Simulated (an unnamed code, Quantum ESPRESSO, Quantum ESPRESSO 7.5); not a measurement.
# STM maps of honeycomb InSb, 1 layer

Aim: filled- and empty-state images of honeycomb InSb, 1 layer in the Tersoff-Hamann picture.

Program: Quantum ESPRESSO 7.5. Level of theory: plane-wave DFT, PBE, GBRV ultrasoft pseudopotentials (geometry and cross-check by the unnamed code with PAW datasets; geometry under PBE). Results are calculated unless marked as measured.

### 1. Starting point

The cell holds 2 atoms: 1 Sb and 1 In. Cell: a = 4.650 Å, b = 4.650 Å, c = 16.750 Å, α = 90.0°, β = 90.0°, γ = 120.0°. It derives from InSb. Vacuum lies along c.

This sheet is a model structure: its symmetry is held, and its stability is not tested here.

### 2. Relaxation with the unnamed code

The geometry comes first, from a plane-wave PAW code, so that the later runs on this slab share one structure.

File input.yaml:

```yaml
crystal:
  lattice:
    - [4.65, 0.0, 0.0]
    - [-2.325, 4.0270181276, 0.0]
    - [0.0, 0.0, 16.75]
  atoms:
    - { symbol: Sb, position: [0.6666666667, 0.3333333333, 0.4776119403] }
    - { symbol: In, position: [0.3333333333, 0.6666666667, 0.5223880597] }
kpoints:
  mp_grid: { grid: [6, 6, 1] }
hamiltonian:
  xc: pbe
scf:
  occupations: { method: fermi_dirac, width: 0.05 }
  convergence: { dr2_threshold: 1.0e-08 }
relax:
  f_tol: 0.02
output:
  write_potential: true
  write_density: true
  volumetric_format: npy
```

The run is started by

```
$ dft run input.yaml --threads 2 --pin off --max-ram 4096MiB --backend cpu --events-out ev --progress --plain --runs-dir out
```

Numbers of over 12 decimals in the logs are rounded to 6 here.

The program printed:

```text
Engine: dft, x86_64-unknown-linux-gnu
Pseudopotentials: kind: paw
Pseudopotential: Sb, paw, valence charge 15, recommended cutoff 420 eV (normal), Sb.paw
Pseudopotential: In, paw, valence charge 13, recommended cutoff 420 eV (normal), In.paw
Functional definition: PBE
  parameter kappa = 0.804
  parameter beta = 0.066725
  exchange = pbe_x(kappa = kappa, mu = beta*pi^2/3)
  correlation = pbe_c(beta = beta)
Crystal: 2 atoms, lattice volume = 313.654 Å³
Basis set: ecut = 420 eV, 6133 PW (Γ), exchange–correlation on 64×64×240 points (8 copies of the dense FFT grid, shifted against one another)
Bands: 18, of which v1, the nominal top of the filled ones, is band 14 counted from 1 (13 counted from 0)
Symmetry: 6 space group operations
Space group: P3m1 (ITA 156), of the structure as read, at distance tolerance 6.8e-5 Å
k-points: 7 of 36 (time reversal used)
Non-local potential: Sb, projectors of the file, l = 0: 2, l = 1: 2, l = 2: 2, l = 3: 2
Non-local potential: In, projectors of the file, l = 0: 2, l = 1: 2, l = 2: 2, l = 3: 2
PAW form: soft (Blöchl's): semilocal exchange-correlation on the pseudo side does not see the compensation charge
PAW one-centre angular grid: Sb, 590 points (default); XC on 64 Gauss nodes
PAW one-centre angular grid: In, 590 points (default); XC on 64 Gauss nodes
Initial density: superposition of atomic densities (neutral atoms: chi_scale 0, normalization atom), corrected by the library's trained network
Initial wavefunctions: pseudopotential atomic-orbital guess
Functional: x = pbe(κ = 0.804, μ = 0.219515), c = pbe(β = 0.066725)
SCF iter   1: F=—  HF=-12081.820136 eV  |F-HF|=—  |Δ(HF+E_count)|=         —  Δρ=1.27e-3  dr2=1.78e-2  ethr=1.77e-3  ⟨swp⟩=7.3  Hψ=729  notcnv=0
preconditioner: auto → Resta (q_TF=auto, 1.824 Å⁻¹)  ε∞=1.5  [insulator: Δε(μ)=0.716 eV  Ē_g=13.169 eV  σ=0.050 eV  W_gap=1.00  n_scr=38 (ndim 8)  ℏωp=8.9 eV  f_vac=0.709  D(μ)=0.00/eV (n_scr^D=0)  ε∞_Penn≈1.5  vacuum switching on, ρ_ref=1.3e-2 e/Å³]
SCF iter   2: F=—  HF=-12081.819583 eV  |F-HF|=—  |Δ(HF+E_count)|=   5.52e-4  Δρ=8.40e-4  dr2=6.67e-3  ethr=6.36e-5  ⟨swp⟩=2.7  Hψ=281  notcnv=0
SCF iter   3: F=—  HF=-12081.819283 eV  |F-HF|=—  |Δ(HF+E_count)|=   3.00e-4  Δρ=4.00e-4  dr2=1.03e-3  ethr=2.38e-5  ⟨swp⟩=3.3  Hψ=228  notcnv=0
SCF iter   4: F=—  HF=-12081.820168 eV  |F-HF|=—  |Δ(HF+E_count)|=   8.85e-4  Δρ=1.69e-4  dr2=1.04e-4  ethr=3.68e-6  ⟨swp⟩=2.9  Hψ=217  notcnv=0
SCF iter   5: F=—  HF=-12081.820256 eV  |F-HF|=—  |Δ(HF+E_count)|=   8.81e-5  Δρ=6.84e-5  dr2=1.42e-5  ethr=3.72e-7  ⟨swp⟩=2.4  Hψ=219  notcnv=0
SCF iter   6: F=—  HF=-12081.820269 eV  |F-HF|=—  |Δ(HF+E_count)|=   1.27e-5  Δρ=3.12e-5  dr2=2.65e-6  ethr=5.06e-8  ⟨swp⟩=2.0  Hψ=233  notcnv=0
SCF iter   7: F=—  HF=-12081.820303 eV  |F-HF|=—  |Δ(HF+E_count)|=   3.42e-5  Δρ=1.00e-5  dr2=2.49e-7  ethr=9.45e-9  ⟨swp⟩=2.0  Hψ=224  notcnv=0
SCF iter   8: F=—  HF=-12081.820303 eV  |F-HF|=—  |Δ(HF+E_count)|=   1.73e-7  Δρ=1.63e-6  dr2=1.13e-8  ethr=8.88e-10  ⟨swp⟩=2.0  Hψ=225  notcnv=0
SCF iter   9: F=-12081.820303 eV  HF=-12081.820303 eV  |F-HF|=6.42e-10  |Δ(HF+E_count)|=   4.50e-9  Δρ=2.50e-7  dr2=1.92e-10  ethr=3.57e-11  ⟨swp⟩=8.7  Hψ=741  notcnv=0
SCF 1 converged in 9 iterations: F = -12081.820303 eV  dr2 = 1.92e-10
  greatest PAW one-centre occupation: 0.995 electrons in one spin orbital (limit 2), on the Sb atom at site 0 (counted from 0), in its partial waves of l = 2
relax step   1: F+E_penalty+E_count = -12081.82030323 eV  Δ(F+E_penalty+E_count) = +0.000e0 eV  max|allowed force component| = 7.346e-2 eV/Å  Δτ_max = 0.0000 Å  (9 SCF iters, accepted)
Initial density: handed on by an earlier stage of this run
Initial wavefunctions: those handed on with the density
iter 1 solved again at ethr=4.30e-6 eV; its pass at ethr=3.10e-3 eV (dr2=1.20e-3 eV) is discarded
SCF iter   1: F=—  HF=-12081.820900 eV  |F-HF|=—  |Δ(HF+E_count)|=         —  Δρ=5.94e-4  dr2=1.16e-3  ethr=4.30e-6  ⟨swp⟩=2.7  Hψ=494  notcnv=0
preconditioner: auto → Resta (q_TF=auto, 1.824 Å⁻¹)  ε∞=1.5  [insulator: Δε(μ)=0.772 eV  Ē_g=13.156 eV  σ=0.050 eV  W_gap=1.00  n_scr=38 (ndim 8)  ℏωp=8.9 eV  f_vac=0.706  D(μ)=0.00/eV (n_scr^D=0)  ε∞_Penn≈1.5  vacuum switching on, ρ_ref=1.3e-2 e/Å³]
SCF iter   2: F=—  HF=-12081.820546 eV  |F-HF|=—  |Δ(HF+E_count)|=   3.54e-4  Δρ=2.71e-4  dr2=2.18e-4  ethr=4.13e-6  ⟨swp⟩=2.1  Hψ=154  notcnv=0
SCF iter   3: F=—  HF=-12081.820520 eV  |F-HF|=—  |Δ(HF+E_count)|=   2.67e-5  Δρ=9.75e-5  dr2=1.44e-4  ethr=7.78e-7  ⟨swp⟩=3.0  Hψ=197  notcnv=0
SCF iter   4: F=—  HF=-12081.820493 eV  |F-HF|=—  |Δ(HF+E_count)|=   2.66e-5  Δρ=3.30e-5  dr2=7.27e-6  ethr=5.14e-7  ⟨swp⟩=2.9  Hψ=187  notcnv=0
SCF iter   5: F=—  HF=-12081.820515 eV  |F-HF|=—  |Δ(HF+E_count)|=   2.20e-5  Δρ=1.07e-5  dr2=3.49e-7  ethr=2.60e-8  ⟨swp⟩=2.0  Hψ=140  notcnv=0
SCF iter   6: F=-12081.820515 eV  HF=-12081.820515 eV  |F-HF|=1.14e-8  |Δ(HF+E_count)|=   2.10e-7  Δρ=1.93e-6  dr2=9.03e-9  ethr=3.57e-11  ⟨swp⟩=7.9  Hψ=901  notcnv=0
SCF 2 converged in 6 iterations: F = -12081.820515 eV  dr2 = 9.03e-9
relax step   2: F+E_penalty+E_count = -12081.82051530 eV  Δ(F+E_penalty+E_count) = -2.121e-4 eV  max|allowed force component| = 6.891e-2 eV/Å  Δτ_max = 0.0297 Å  (6 SCF iters, accepted)
SCF iter   1: F=—  HF=-12081.821530 eV  |F-HF|=—  |Δ(HF+E_count)|=         —  Δρ=2.82e-4  dr2=2.58e-4  ethr=9.18e-6  ⟨swp⟩=3.6  Hψ=399  notcnv=0
preconditioner: auto → Resta (q_TF=auto, 1.824 Å⁻¹)  ε∞=1.5  [insulator: Δε(μ)=0.747 eV  Ē_g=13.159 eV  σ=0.050 eV  W_gap=1.00  n_scr=38 (ndim 8)  ℏωp=8.9 eV  f_vac=0.708  D(μ)=0.00/eV (n_scr^D=0)  ε∞_Penn≈1.5  vacuum switching on, ρ_ref=1.3e-2 e/Å³]
SCF iter   2: F=—  HF=-12081.821452 eV  |F-HF|=—  |Δ(HF+E_count)|=   7.76e-5  Δρ=1.29e-4  dr2=4.95e-5  ethr=9.20e-7  ⟨swp⟩=2.3  Hψ=214  notcnv=0
SCF iter   3: F=—  HF=-12081.821446 eV  |F-HF|=—  |Δ(HF+E_count)|=   6.15e-6  Δρ=4.66e-5  dr2=3.44e-5  ethr=1.77e-7  ⟨swp⟩=3.0  Hψ=200  notcnv=0
SCF iter   4: F=—  HF=-12081.821439 eV  |F-HF|=—  |Δ(HF+E_count)|=   6.99e-6  Δρ=1.52e-5  dr2=1.38e-6  ethr=1.23e-7  ⟨swp⟩=2.9  Hψ=187  notcnv=0
SCF iter   5: F=—  HF=-12081.821470 eV  |F-HF|=—  |Δ(HF+E_count)|=   3.13e-5  Δρ=4.72e-6  dr2=6.70e-8  ethr=4.94e-9  ⟨swp⟩=2.3  Hψ=158  notcnv=0
SCF iter   6: F=-12081.821470 eV  HF=-12081.821470 eV  |F-HF|=2.28e-9  |Δ(HF+E_count)|=   4.10e-8  Δρ=8.79e-7  dr2=1.89e-9  ethr=3.57e-11  ⟨swp⟩=9.0  Hψ=810  notcnv=0
SCF 3 converged in 6 iterations: F = -12081.821470 eV  dr2 = 1.89e-9
relax step   3: F+E_penalty+E_count = -12081.82147044 eV  Δ(F+E_penalty+E_count) = -9.551e-4 eV  max|allowed force component| = 1.852e-4 eV/Å  Δτ_max = 0.0140 Å  (6 SCF iters, accepted)
NSCF: frozen V_eff on 7 k-points
the band table was solved once a step of the walk had ended and its energy, with any forces and stress, was formed, with the checks that follow a solve (811 applications of the Hamiltonian). They found nothing against the state; the energy, forces and stress were not computed again (output.eigenvalues in the input reference)
SCF converged after 6 iterations
Free energy (F): -12081.821470 eV
Harris-Foulkes:  -12081.821470 eV  (|F-HF|=2.28e-9)
Internal energy: -12081.821430 eV  (E = F + TS)
E sigma→0 (E₀):  -12081.821450 eV
Entropy (-TS):   -0.000041 eV (-0.020 meV/atom)
Fermi energy:    -1.826953 eV
--- Per-component energies (eV) ---
  E_band       = -512.424786
  E_kinetic    = 448.009696
  E_local      = -10916.841896  (includes V_loc(G=0)·N_el)
  E_nonlocal   = 729.052942
  E_hartree    = 5109.057888
  E_xc         = -352.551730
  E_vxc        = -193.733216  (∫ρ·V_xc dr)
  E_paw        = -8729.619054  (= ΣΔE_a)
  E_vpaw       = -797.028333  (= ΣTr[D̂ρ^β])
  E_aug_tail   = 0.000024  (compensation charges beyond the density's cutoff)
  E_ewald      = 1631.070700
  E_smearing   = -0.000041  (= −TS)
  E_closure    = -0.000000  (closes the sum)
  Σ components = -12081.821470   (vs F -12081.821470, Δ=0.00e0)
--- Forces (eV/Å), atoms counted from 1 ---
  atom   1  Sb     0.00000000     0.00000000    -0.00017890
  atom   2  In     0.00000000    -0.00000000     0.00019152
  max |Σ_I F_I| component: 1.26e-5 eV/Å
--- Band table (eV; the first three rows and the last of 7) ---
  k-point 0: bands = [... 10 lower, -11.5175, -4.5539, -2.2223, -2.2223, -1.4732, 0.6078, 1.8964, 1.8964]
  k-point 1: bands = [... 10 lower, -11.3165, -4.9939, -3.3034, -2.5935, -0.3174, 0.7057, 1.8336, 2.6289]
  k-point 2: bands = [... 10 lower, -10.7991, -6.4159, -3.1482, -3.1321, -0.5387, 0.3983, 2.4658, 3.4007]
  k-point 6: bands = [... 10 lower, -10.2263, -7.2805, -4.5843, -2.3183, -0.9364, 2.2628, 2.9839, 3.4706]
--- Relaxed structure (3 steps of the walk, 3 accepted, 0 SCFs on fresh bases) ---
  F+E_penalty+E_count = -12081.82147044 eV   max|allowed force component| = 1.852e-4 eV/Å
  atoms:
    - { symbol: Sb, position: [0.666667, 0.333333, 0.476675] }
    - { symbol: In, position: [0.333333, 0.666667, 0.523325] }
```

Elapsed: 4.9 s, on 2 threads of Intel Xeon Platinum 8488C (Sapphire Rapids), shared host; peak memory 0.53 GiB; 9.3 s of CPU time.

Step by step:

| step | energy less that of the first step (eV) | largest force component (eV/Å) |
| --- | --- | --- |
| 1 | 0.0000 | 0.0735 |
| 2 | -0.0002 | 0.0689 |
| 3 | -0.0012 | 0.0002 |

Forces are held to the 6 operations that the run works with; a distortion that breaks them can't arise in this run.

The atoms that moved most (Å):

| atom | dx | dy | dz | length |
| --- | --- | --- | --- | --- |
| Sb1 | 0.000 | 0.000 | -0.016 | 0.016 |
| In2 | 0.000 | 0.000 | 0.016 | 0.016 |

The relaxed structure:

```xyz
2
Lattice="4.6500 0.0000 0.0000 -2.3250 4.0270 0.0000 0.0000 0.0000 16.7500" Properties=species:S:1:pos:R:3
Sb    2.3250    1.3423    7.9843
In    0.0000    2.6847    8.7657
```

Read from the output:

* free energy: -12081.8215 eV
* Fermi energy: -1.827 eV
* gap by band count: 0.7491 eV
* symmetry operations: 6

(Continued in part 2 of 4.)

[Logs are printed without paths, hosts, clocks, repeated set-up lines and the standing remarks that a program may print on its own settings, such as how far it seeks lower states.]

[Hosts, paths, dates, database ids (printed as entryN), source tags and the programs' standing remarks are cut or masked in the printed files.]

[Maps of the electrostatic potential energy from the unnamed code leave out the sawtooth potential of an applied field or a dipole correction, so their vacuum need not be flat; planar profiles and work functions include it.]
